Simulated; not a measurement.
# Na3P (model cell, started as anti-ReO3 type): heat capacity C_V against temperature, fitted and tested on a withheld row

System: Na3P (model cell, started as anti-ReO3 type), 1 P and 3 Na in the cell, space group Pm-3m. Cell as run: a = 5.462, b = 5.462, c = 5.462 Å, angles 90.0, 90.0, 90.0°, 4 atoms. From the study “Na3P (model cell, started as anti-ReO3 type): from the cell to its phonons”.

Method: DFT PBEsol, scalar-relativistic, plane waves, PAW; PAW set soft_1. Settings shared by all rows: cutoff 420 eV, 10×10×10 k-mesh, 2×2×2 q-mesh, fixed occupations, PAW set soft 1. Without the field, the optical modes at Γ span 72 to 297 cm⁻¹. With the macroscopic field of the longitudinal modes the top of the zone-centre spectrum lies at 313 cm⁻¹, against 297 cm⁻¹ without it. The starting cell was built on a prototype and not taken from a measurement, so the phase need not exist.

Harmonic thermodynamic functions per atom, from the density of states. Interpolated from a 2×2×2 q mesh.

The table, with one value held back:

```tsv
temperature (K)	heat capacity C_V (J/mol-atom/K)
0	0.00
50	10.74
100	17.52
200	22.32
300	?
400	24.21
500	24.47
600	24.61
700	24.70
800	24.75
900	24.79
1000	24.82
```

Q: Choose a law, fit it, and give the withheld heat capacity C_V (temperature = 300 K).

**Law.** At high temperature the harmonic heat capacity approaches 3R as C_V = 3R (1 − Θ²/20T² + b/T⁴), a parabola in 1/T², with Θ the second-moment Debye temperature. Only rows above 0.85 × 3R are used. In symbols, C_V = c0 + c1 w + c2 w², w = 10⁴/T², with heat capacity C_V in J/mol-atom/K.

**Fit.** Least squares on 8 rows gives c0 = 24.9392, c1 = -12.0279 and c2 = 6.2033.

```tsv
temperature (K)	w	computed	fit	computed − fit
200	0.25	22.32	22.320	0.000
400	0.0625	24.21	24.212	-0.002
500	0.04	24.47	24.468	0.002
600	0.027778	24.61	24.610	0.000
700	0.020408	24.70	24.696	0.004
800	0.015625	24.75	24.753	-0.003
900	0.012346	24.79	24.792	-0.002
1000	0.01	24.82	24.820	0.000
```

The intercept, 24.94, stands against 3R = 24.94 J/(mol K). From the linear term, Θ = √(−20 × 10⁴ c1 / c0) = 311 K.

**Prediction.** At temperature = 300 K, w = 0.11111, so the law predicts 23.679 J/mol-atom/K. The computed value is 23.68 J/mol-atom/K, within one unit of its last digit of the prediction. The row lies between fitted rows, so this is an interpolation. The miss is of the size of the rounding of the printed values.

The run (DFPT phonons, PBEsol, Na3P, 4 atoms, k-mesh 10×10×10, cutoff 420 eV, q-mesh 2×2×2) took 3.3 min on 4 threads of Arm Neoverse V2, shared host.

[Logs are printed without paths, hosts, clocks, repeated set-up lines and the standing remarks that a program may print on its own settings, such as how far it seeks lower states.]

[Hosts, paths, dates, database ids (printed as entryN), source tags and the programs' standing remarks are cut or masked in the printed files.]
